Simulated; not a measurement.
# How fast states decay through BaCaCuClO2

Wanted: the relaxed cell of BaCaCuClO2, its band edges and its decay constants. It is built by putting Ca for part of the Ba in the Ba2CuClO2 structure of space group R-3m, with the volume rescaled by atomic radii. The parent structure comes from the Materials Project.

Method: PBEsol DFT, plane waves, PAW files, in the first sound run; inputs show where later runs differ.

The structure was built from a prototype and need not be the compound's stable phase.

## (1) The starting structure

The structure is trigonal, space group R3m (No. 160). The conventional cell has a = 4.184 Å, b = 4.184 Å, c = 27.851 Å, α = 90.00°, β = 90.00°, γ = 120.00°. Nearest to Ba lie 3 O at 2.52 Å and 3 Cl at 3.26 Å. Nearest to Ca lie 3 O at 2.52 Å and 3 Cl at 3.26 Å. Cu has 2 O at 1.76 Å nearest. Cl has 3 Ca at 3.26 Å and 3 Ba at 3.26 Å nearest. O has 1 Cu at 1.76 Å and 3 Ca at 2.52 Å nearest. O has 1 Cu at 1.76 Å and 3 Ba at 2.52 Å nearest. It derives from Ba2CuClO2. Ca for part of the Ba in the Ba2CuClO2 structure of space group R-3m. Farther neighbours and most contacts between anions are not listed.

## (2) Relaxing the new crystal

The substituted atoms don't fit the parent's cell, so cell and atoms relax together. A small smearing keeps the run stable in case the gap closes on the way.

input.yaml

```yaml
crystal:
  lattice:
    - [2.0919636223, 1.2077957605, 9.283695706]
    - [-2.0919636223, 1.2077957605, 9.283695706]
    - [0.0, -2.4155915209, 9.283695706]
  atoms:
    - { symbol: Ba, position: [0.254866, 0.254866, 0.254866] }
    - { symbol: Ca, position: [0.745134, 0.745134, 0.745134] }
    - { symbol: Cu, position: [0.5, 0.5, 0.5] }
    - { symbol: Cl, position: [0.0, 0.0, 0.0] }
    - { symbol: O, position: [0.436984, 0.436984, 0.436984] }
    - { symbol: O, position: [0.563016, 0.563016, 0.563016] }
kpoints:
  mp_grid: { grid: [6, 6, 6] }
scf:
  occupations: { method: gaussian, width: 0.03 }
hamiltonian:
  xc: pbesol
output:
  forces: true
  stress: true
relax:
  f_tol: 0.02
  max_steps: 60
  cell: {}
```

Launch:

```bash
dft run input.yaml --threads 2 --pin off --max-ram 4096MiB --backend cpu --events-out ev --progress --plain --runs-dir out
```

Numbers of over 12 decimals in the logs are rounded to 6 here.

The program printed:

```text
basis.fft_grid_basis auto: the FFT boxes are laid along the combinations [[1, 0, -1], [0, 1, -1], [0, 0, 1]] of the cell's own vectors, 4.184, 4.184 and 9.593 Å long. The dense box has 30×30×72 points. Along the cell's own vectors, as sized, it would have 72×72×72, 5.76 times as many. Of the 6 symmetry operations that the crystal satisfies within crystal.symmetry.tolerance (time reversal apart; of a slab, those that  [...]
Engine: dft, x86_64-unknown-linux-gnu
Pseudopotentials: kind: paw
Pseudopotential: Ba, paw, valence charge 10, recommended cutoff 420 eV (normal), Ba.paw
Pseudopotential: Ca, paw, valence charge 10, recommended cutoff 420 eV (normal), Ca.paw
Pseudopotential: Cu, paw, valence charge 19, recommended cutoff 420 eV (normal), Cu.paw
Pseudopotential: Cl, paw, valence charge 7, recommended cutoff 420 eV (normal), Cl.paw
Pseudopotential: O, paw, valence charge 6, recommended cutoff 420 eV (normal), O.paw
Functional definition: PBEsol
  exchange = pbesol_x
  correlation = pbesol_c
Crystal: 6 atoms, lattice volume = 140.741 Å³
Basis set: ecut = 420 eV, 2713 PW (Γ), FFT grids on a1−a3, a2−a3, a3, exchange–correlation on 60×60×144 points (8 copies of the dense FFT grid, shifted against one another)
Bands: 35, of which v1, the nominal top of the filled ones, is band 29 counted from 1 (28 counted from 0)
Symmetry: 6 space group operations
Space group: R3m (ITA 160), of the structure as read, at distance tolerance 5.2e-5 Å
k-points: 32 of 216 (time reversal used)
Non-local potential: Ba, projectors of the file, l = 0: 3, l = 1: 2, l = 2: 2, l = 3: 2
Non-local potential: Ca, projectors of the file, l = 0: 3, l = 1: 2, l = 2: 2
Non-local potential: Cu, projectors of the file, l = 0: 3, l = 1: 2, l = 2: 3, l = 3: 1
Non-local potential: Cl, projectors of the file, l = 0: 2, l = 1: 2, l = 2: 2
Non-local potential: O, projectors of the file, l = 0: 2, l = 1: 2, l = 2: 1
PAW form: soft (Blöchl's): semilocal exchange-correlation on the pseudo side does not see the compensation charge
PAW frozen core: Ba, regenerated for the run's functional, and the local potential with it (the file was generated under x = pbe(κ = 0.804, μ = 0.219515), c = pbe(β = 0.066725))
PAW frozen core: Ca, regenerated for the run's functional, and the local potential with it (the file was generated under x = pbe(κ = 0.804, μ = 0.219515), c = pbe(β = 0.066725))
PAW frozen core: Cu, regenerated for the run's functional, and the local potential with it (the file was generated under x = pbe(κ = 0.804, μ = 0.219515), c = pbe(β = 0.066725))
PAW frozen core: Cl, regenerated for the run's functional, and the local potential with it (the file was generated under x = pbe(κ = 0.804, μ = 0.219515), c = pbe(β = 0.066725))
PAW frozen core: O, regenerated for the run's functional, and the local potential with it (the file was generated under x = pbe(κ = 0.804, μ = 0.219515), c = pbe(β = 0.066725))
PAW one-centre angular grid: Ba, 194 points (default); XC on 64 Gauss nodes
PAW one-centre angular grid: Ca, 110 points (default); XC on 64 Gauss nodes
PAW one-centre angular grid: Cu, 590 points (default); XC on 64 Gauss nodes
PAW one-centre angular grid: Cl, 110 points (default); XC on 64 Gauss nodes
PAW one-centre angular grid: O, 110 points (default); XC on 64 Gauss nodes
Initial density: superposition of atomic densities (neutral atoms: chi_scale 0, normalization atom), corrected by the library's trained network
Initial wavefunctions: pseudopotential atomic-orbital guess
Functional: x = pbesol(κ = 0.804, μ = 0.123457), c = pbesol(β = 0.046)
SCF iter   1: F=—  HF=-16434.872800 eV  |F-HF|=—  |Δ(HF+E_count)|=         —  Δρ=1.04e-2  dr2=1.37e-1  ethr=1.77e-3  ⟨swp⟩=9.4  Hψ=6039  notcnv=0
preconditioner: auto → Resta (q_TF=auto, 2.354 Å⁻¹)  ε∞=4.3  [insulator: Δε(μ)=1.863 eV  Ē_g=11.762 eV  σ=0.030 eV  W_gap=1.00  n_scr=36 (ndim 8)  ℏωp=21.2 eV  f_vac=0.078  D(μ)=0.00/eV (n_scr^D=0)  ε∞_Penn≈4.3]
SCF iter   2: F=—  HF=-16434.852073 eV  |F-HF|=—  |Δ(HF+E_count)|=   2.07e-2  Δρ=6.56e-3  dr2=4.09e-2  ethr=2.36e-4  ⟨swp⟩=2.9  Hψ=2450  notcnv=0  defer=42
SCF iter   3: F=—  HF=-16434.844387 eV  |F-HF|=—  |Δ(HF+E_count)|=   7.69e-3  Δρ=2.70e-3  dr2=8.30e-3  ethr=7.06e-5  ⟨swp⟩=2.7  Hψ=2186  notcnv=0  defer=42
SCF iter   4: F=—  HF=-16434.843196 eV  |F-HF|=—  |Δ(HF+E_count)|=   1.19e-3  Δρ=7.54e-4  dr2=1.45e-3  ethr=1.43e-5  ⟨swp⟩=2.0  Hψ=2238  notcnv=0  defer=41
SCF iter   5: F=—  HF=-16434.843142 eV  |F-HF|=—  |Δ(HF+E_count)|=   5.37e-5  Δρ=3.24e-4  dr2=2.10e-4  ethr=2.50e-6  ⟨swp⟩=2.1  Hψ=1949  notcnv=0  defer=41
SCF iter   6: F=—  HF=-16434.843183 eV  |F-HF|=—  |Δ(HF+E_count)|=   4.06e-5  Δρ=2.00e-4  dr2=5.81e-5  ethr=3.62e-7  ⟨swp⟩=2.0  Hψ=1807  notcnv=0  defer=41
SCF iter   7: F=—  HF=-16434.843198 eV  |F-HF|=—  |Δ(HF+E_count)|=   1.55e-5  Δρ=5.76e-5  dr2=4.52e-6  ethr=1.00e-7  ⟨swp⟩=2.0  Hψ=1829  notcnv=0  defer=41
SCF iter   8: F=—  HF=-16434.843202 eV  |F-HF|=—  |Δ(HF+E_count)|=   3.27e-6  Δρ=3.38e-5  dr2=1.21e-6  ethr=7.80e-9  ⟨swp⟩=2.0  Hψ=1789  notcnv=0  defer=41
SCF iter   9: F=-16434.843202 eV  HF=-16434.843202 eV  |F-HF|=2.58e-8  |Δ(HF+E_count)|=   3.20e-7  Δρ=8.26e-6  dr2=9.89e-8  ethr=1.72e-10  ⟨swp⟩=4.7  Hψ=4866  notcnv=0
SCF 1 converged in 9 iterations: F = -16434.843202 eV  dr2 = 9.89e-8
  greatest PAW one-centre occupation: 1.000 electrons in one spin orbital (limit 2), on the Cu atom at site 2 (counted from 0), in its partial waves of l = 0
relax step   1: F+E_penalty+E_count = -16434.84320197 eV  Δ(F+E_penalty+E_count) = +0.000e0 eV  max|allowed force component| = 1.596e0 eV/Å  Δτ_max = 0.0000 Å  P = -3.361 GPa  Ω = 140.741 Å³  (9 SCF iters, dr2 threshold 1.00e-7 eV, accepted)
Crystal: 6 atoms, lattice volume = 127.158 Å³
Basis set: ecut = 420 eV, 2491 PW (Γ), FFT grids on a1−a3, a2−a3, a3, exchange–correlation on 60×60×144 points (8 copies of the dense FFT grid, shifted against one another)
Initial density: handed on by an earlier stage of this run
Initial wavefunctions: those handed on with the density
iter 1 solved again at ethr=1.00e-3 eV; its pass at ethr=3.10e-3 eV (dr2=5.80e-1 eV) is discarded
SCF iter   1: F=—  HF=-16435.385566 eV  |F-HF|=—  |Δ(HF+E_count)|=         —  Δρ=2.34e-2  dr2=5.84e-1  ethr=1.00e-3  ⟨swp⟩=1.4  Hψ=7266  notcnv=0
preconditioner: auto → Resta (q_TF=auto, 2.394 Å⁻¹)  ε∞=4.4  [insulator: Δε(μ)=2.004 eV  Ē_g=12.045 eV  σ=0.030 eV  W_gap=1.00  n_scr=30 (ndim 8)  ℏωp=22.3 eV  f_vac=0.027  D(μ)=0.00/eV (n_scr^D=0)  ε∞_Penn≈4.4]
[...]
SCF iter   6: F=—  HF=-16435.298072 eV  |F-HF|=—  |Δ(HF+E_count)|=   3.17e-4  Δρ=6.73e-4  dr2=4.34e-4  ethr=4.52e-6  ⟨swp⟩=2.0  Hψ=1270  notcnv=0  defer=58
SCF iter   7: F=—  HF=-16435.298078 eV  |F-HF|=—  |Δ(HF+E_count)|=   5.65e-6  Δρ=2.15e-4  dr2=5.11e-5  ethr=7.48e-7  ⟨swp⟩=2.0  Hψ=2009  notcnv=0  defer=58
SCF iter   8: F=—  HF=-16435.298080 eV  |F-HF|=—  |Δ(HF+E_count)|=   2.43e-6  Δρ=3.55e-5  dr2=1.89e-6  ethr=8.82e-8  ⟨swp⟩=2.0  Hψ=1745  notcnv=0  defer=58
SCF iter   9: F=-16435.298082 eV  HF=-16435.298082 eV  |F-HF|=3.93e-8  |Δ(HF+E_count)|=   1.75e-6  Δρ=1.20e-5  dr2=2.17e-7  ethr=1.03e-9  ⟨swp⟩=5.8  Hψ=4758  notcnv=0
SCF 3 converged in 9 iterations: F = -16435.298082 eV  dr2 = 2.17e-7
relax step   3: F+E_penalty+E_count = -16435.29808202 eV  Δ(F+E_penalty+E_count) = -6.552e-2 eV  max|allowed force component| = 8.212e-1 eV/Å  Δτ_max = 0.1864 Å  P = -0.087 GPa  Ω = 124.983 Å³  energy of the carried Pulay correction = +1.990e-2 eV  (9 SCF iters, dr2 threshold 6.00e-7 eV, accepted)
[...]
relax step   4: F+E_penalty+E_count = -16435.34873766 eV  Δ(F+E_penalty+E_count) = -5.066e-2 eV  max|allowed force component| = 2.068e-1 eV/Å  Δτ_max = 0.0914 Å  P = -0.060 GPa  Ω = 126.147 Å³  energy of the carried Pulay correction = +1.835e-2 eV  (8 SCF iters, dr2 threshold 6.00e-7 eV, accepted)
[...]
relax step   5: F+E_penalty+E_count = -16435.35516073 eV  Δ(F+E_penalty+E_count) = -6.423e-3 eV  max|allowed force component| = 1.072e-1 eV/Å  Δτ_max = 0.0216 Å  P = -0.479 GPa  Ω = 126.391 Å³  energy of the carried Pulay correction = +1.802e-2 eV  (7 SCF iters, dr2 threshold 6.00e-7 eV, accepted)
[...]
relax step   6: F+E_penalty+E_count = -16435.35810610 eV  Δ(F+E_penalty+E_count) = -2.945e-3 eV  max|allowed force component| = 1.962e-2 eV/Å  Δτ_max = 0.0106 Å  P = +0.225 GPa  Ω = 125.031 Å³  energy of the carried Pulay correction = +1.983e-2 eV  (8 SCF iters, dr2 threshold 6.00e-7 eV, accepted)
[...]
relax step   7: F+E_penalty+E_count = -16435.35816945 eV  Δ(F+E_penalty+E_count) = -6.335e-5 eV  max|allowed force component| = 8.112e-3 eV/Å  Δτ_max = 0.0041 Å  P = -0.016 GPa  Ω = 125.552 Å³  energy of the carried Pulay correction = +1.914e-2 eV  (6 SCF iters, dr2 threshold 2.35e-7 eV, accepted)
[...]
relax step   8: F+E_penalty+E_count = -16435.34808114 eV  Δ(F+E_penalty+E_count) = +1.009e-2 eV  max|allowed force component| = 7.981e-3 eV/Å  Δτ_max = 0.0000 Å  P = -0.165 GPa  Ω = 125.552 Å³  stress off target by 1.69e-1 GPa  SCF on the basis re-selected at this cell (its energy is not comparable with the rows above)  (9 SCF iters)
[...]
relax step   9: F+E_penalty+E_count = -16435.34875463 eV  Δ(F+E_penalty+E_count) = -6.735e-4 eV  max|allowed force component| = 7.387e-3 eV/Å  Δτ_max = 0.0025 Å  P = -0.010 GPa  Ω = 125.196 Å³  energy of the carried Pulay correction = +4.748e-4 eV  (6 SCF iters, dr2 threshold 7.11e-8 eV, accepted)
iter 1 solved again at ethr=6.14e-7 eV; its pass at ethr=3.10e-3 eV (dr2=3.56e-4 eV) is discarded
SCF iter   1: F=—  HF=-16435.348297 eV  |F-HF|=—  |Δ(HF+E_count)|=         —  Δρ=1.75e-5  dr2=1.26e-7  ethr=6.14e-7  ⟨swp⟩=3.6  Hψ=8879  notcnv=0
eigensolver tolerance schedule: the retry pair's looser diagonalisation over-reported the residual by 2814.86 of it (diagonalisation noise at 1.26 of the residual, at the tolerance the schedule requests for it); recorded, not acted on — ethr = c·dr2/N_el stays at c = 1.0e-1
preconditioner: auto → Resta (q_TF=auto, 2.400 Å⁻¹)  ε∞=4.4  [insulator: Δε(μ)=2.553 eV  Ē_g=12.171 eV  σ=0.030 eV  W_gap=1.00  n_scr=30 (ndim 8)  ℏωp=22.5 eV  f_vac=0.038  D(μ)=0.00/eV (n_scr^D=0)  ε∞_Penn≈4.4]
SCF iter   2: F=—  HF=-16435.348260 eV  |F-HF|=—  |Δ(HF+E_count)|=   3.69e-5  Δρ=9.23e-6  dr2=6.90e-8  ethr=2.18e-10  ⟨swp⟩=3.5  Hψ=2533  notcnv=0
SCF iter   3: F=—  HF=-16435.348260 eV  |F-HF|=—  |Δ(HF+E_count)|=   2.25e-8  Δρ=4.74e-6  dr2=2.09e-8  ethr=1.19e-10  ⟨swp⟩=2.0  Hψ=1755  notcnv=0
SCF iter   4: F=—  HF=-16435.348260 eV  |F-HF|=—  |Δ(HF+E_count)|=   1.73e-8  Δρ=7.45e-6  dr2=4.44e-8  ethr=3.60e-11  ⟨swp⟩=2.0  Hψ=2048  notcnv=0
SCF iter   5: F=—  HF=-16435.348260 eV  |F-HF|=—  |Δ(HF+E_count)|=   8.45e-9  Δρ=1.51e-6  dr2=1.61e-9  ethr=3.60e-11  ⟨swp⟩=2.0  Hψ=2048  notcnv=0
SCF iter   6: F=—  HF=-16435.348260 eV  |F-HF|=—  |Δ(HF+E_count)|=  7.86e-10  Δρ=6.06e-7  dr2=5.29e-10  ethr=2.78e-12  ⟨swp⟩=2.5  Hψ=2065  notcnv=0
SCF iter   7: F=—  HF=-16435.348260 eV  |F-HF|=—  |Δ(HF+E_count)|=  1.89e-10  Δρ=4.43e-7  dr2=1.73e-10  ethr=1.00e-12  ⟨swp⟩=2.0  Hψ=1446  notcnv=0
SCF iter   8: F=-16435.348260 eV  HF=-16435.348260 eV  |F-HF|=2.55e-11  |Δ(HF+E_count)|=  1.09e-11  Δρ=1.69e-7  dr2=2.92e-11  ethr=1.00e-12  ⟨swp⟩=5.6  Hψ=4166  notcnv=0
SCF 10 converged in 8 iterations: F = -16435.348260 eV  dr2 = 2.92e-11
relax step  10: F+E_penalty+E_count = -16435.34826036 eV  Δ(F+E_penalty+E_count) = +4.943e-4 eV  max|allowed force component| = 7.496e-3 eV/Å  Δτ_max = 0.0000 Å  P = -0.014 GPa  Ω = 125.196 Å³  stress off target by 2.72e-2 GPa  SCF on the basis re-selected at this cell (its energy is not comparable with the rows above)  (8 SCF iters)
basis re-selected at this cell: Δ(F+E_penalty+E_count) = +4.943e-4 eV, ΔP = -0.005 GPa vs the last step (what re-selecting the basis moved, of the pressure what is left beyond the Pulay correction that the steps carried, after the strain that the cell walked since its last selection, with what the two solves' SCF thresholds leave and, on support functions, any second-order correction that the steps lacked; it is no m [...]
SCF converged after 8 iterations
Free energy (F): -16435.348260 eV
Harris-Foulkes:  -16435.348260 eV  (|F-HF|=2.55e-11)
Internal energy: -16435.348260 eV  (E = F + TS)
E sigma→0 (E₀):  -16435.348260 eV
Fermi energy:    7.984746 eV
--- Per-component energies (eV) ---
  E_band       = -727.644039
  E_kinetic    = 1259.076386
  E_local      = -9118.323709  (includes V_loc(G=0)·N_el)
  E_nonlocal   = 642.678266
  E_hartree    = 3920.522283
  E_xc         = -644.425936
  E_vxc        = -730.994398  (∫ρ·V_xc dr)
  E_paw        = -8550.899939  (= ΣΔE_a)
  E_vpaw       = -621.130223  (= ΣTr[D̂ρ^β])
  E_aug_tail   = 0.005190  (compensation charges beyond the density's cutoff)
  E_ewald      = -3944.606238
  E_core_change = 0.625438  (= ΣΔE_core)
  E_smearing   = -0.000000  (= −TS)
  E_closure    = -0.000000  (closes the sum)
  Σ components = -16435.348260   (vs F -16435.348260, Δ=0.00e0)
--- Forces (eV/Å), atoms counted from 1 ---
  atom   1  Ba    -0.00000000    -0.00000000    -0.00205541
  atom   2  Ca     0.00000000    -0.00000000    -0.00538082
  atom   3  Cu    -0.00000000    -0.00000000    -0.00412808
  atom   4  Cl     0.00000000     0.00000000     0.00123891
  atom   5  O     -0.00000000     0.00000000     0.00749558
  atom   6  O      0.00000000     0.00000000     0.00282730
  max |Σ_I F_I| component: 2.52e-6 eV/Å
--- Stress (GPa, compression-positive) ---
       -0.007948       0.000000      -0.000000
        0.000000      -0.007948      -0.000000
       -0.000000      -0.000000      -0.027160
  P = ⅓ Tr σ = -0.0144 GPa (-0.144 kbar)
--- Relaxed structure (8 steps of the walk, 8 accepted, 2 SCFs on fresh bases) ---
  F+E_penalty+E_count = -16435.34826036 eV   max|allowed force component| = 7.496e-3 eV/Å   (the final SCF, on the basis selected at the relaxed cell)
  cell:  # Å, volume = 125.1958 Å³
    - [1.973102, 1.139171, 9.283250]
    - [-1.973102, 1.139171, 9.283250]
    - [0, -2.278342, 9.283250]
  atoms:
    - { symbol: Ba, position: [0.258988, 0.258988, 0.258988] }
    - { symbol: Ca, position: [0.746578, 0.746578, 0.746578] }
    - { symbol: Cu, position: [0.495210, 0.495210, 0.495210] }
    - { symbol: Cl, position: [0.008822, 0.008822, 0.008822] }
    - { symbol: O, position: [0.430977, 0.430977, 0.430977] }
    - { symbol: O, position: [0.559426, 0.559426, 0.559426] }
```

The job ended after 73 s (2 threads of Intel Xeon Platinum 8259CL at 2.50GHz (Skylake/Cascade Lake), shared host; peak memory 0.57 GiB).

The steps of the relaxation:

```
step  energy less that of the first step (eV)  largest force component (eV/Å)  pressure (GPa)  volume (Å³)
   1                                   0.0000                          1.5960           -3.36       140.74
   2                                  -0.3894                          0.8860            0.54       127.16
   3                                  -0.4549                          0.8212           -0.09       124.98
   4                                  -0.5055                          0.2068           -0.06       126.15
   5                                  -0.5120                          0.1072           -0.48       126.39
   6                                  -0.5149                          0.0196            0.22       125.03
   7                                  -0.5150                          0.0081           -0.02       125.55
  8*                                  -0.5049                          0.0080           -0.17       125.55
   9                                  -0.5056                          0.0074           -0.01       125.20
 10*                                  -0.5051                          0.0075           -0.01       125.20
```

Relaxation steps marked * repeat the geometry before them on a plane-wave basis chosen anew for their cell, so energy and pressure can jump there.

Forces are held to the 6 operations that the run works with; a distortion that breaks them can't arise in this run.

```
conventional cell, symmetrised  before   after   change
                         a (Å)   4.184   3.946   -5.7 %
                         b (Å)   4.184   3.946   -5.7 %
                         c (Å)  27.851  27.850   -0.0 %
              volume (Å³/atom)   23.46   20.87  -11.0 %
```

The atoms that moved most (Å, as changes of fractional coordinates times the final cell):

```
atom     dx     dy      dz  length
 Cl4  0.000  0.000   0.246   0.246
  O5  0.000  0.000  -0.167   0.167
 Cu3  0.000  0.000  -0.133   0.133
 Ba1  0.000  0.000   0.115   0.115
  O6  0.000  0.000  -0.100   0.100
 Ca2  0.000  0.000   0.040   0.040
```

Numbers from this step:

| Property | Result |
| --- | --- |
| free energy | -16435.3483 eV |
| Fermi energy | 7.985 eV |
| pressure | -0.01435 GPa |

The largest force component on a free atom ends at 0.0075 eV/Å.

[end of part 1 of 4]

[Logs are printed without paths, hosts, clocks, repeated set-up lines and the standing remarks that a program may print on its own settings, such as how far it seeks lower states.]

[Hosts, paths, dates, database ids (printed as entryN), source tags and the programs' standing remarks are cut or masked in the printed files.]
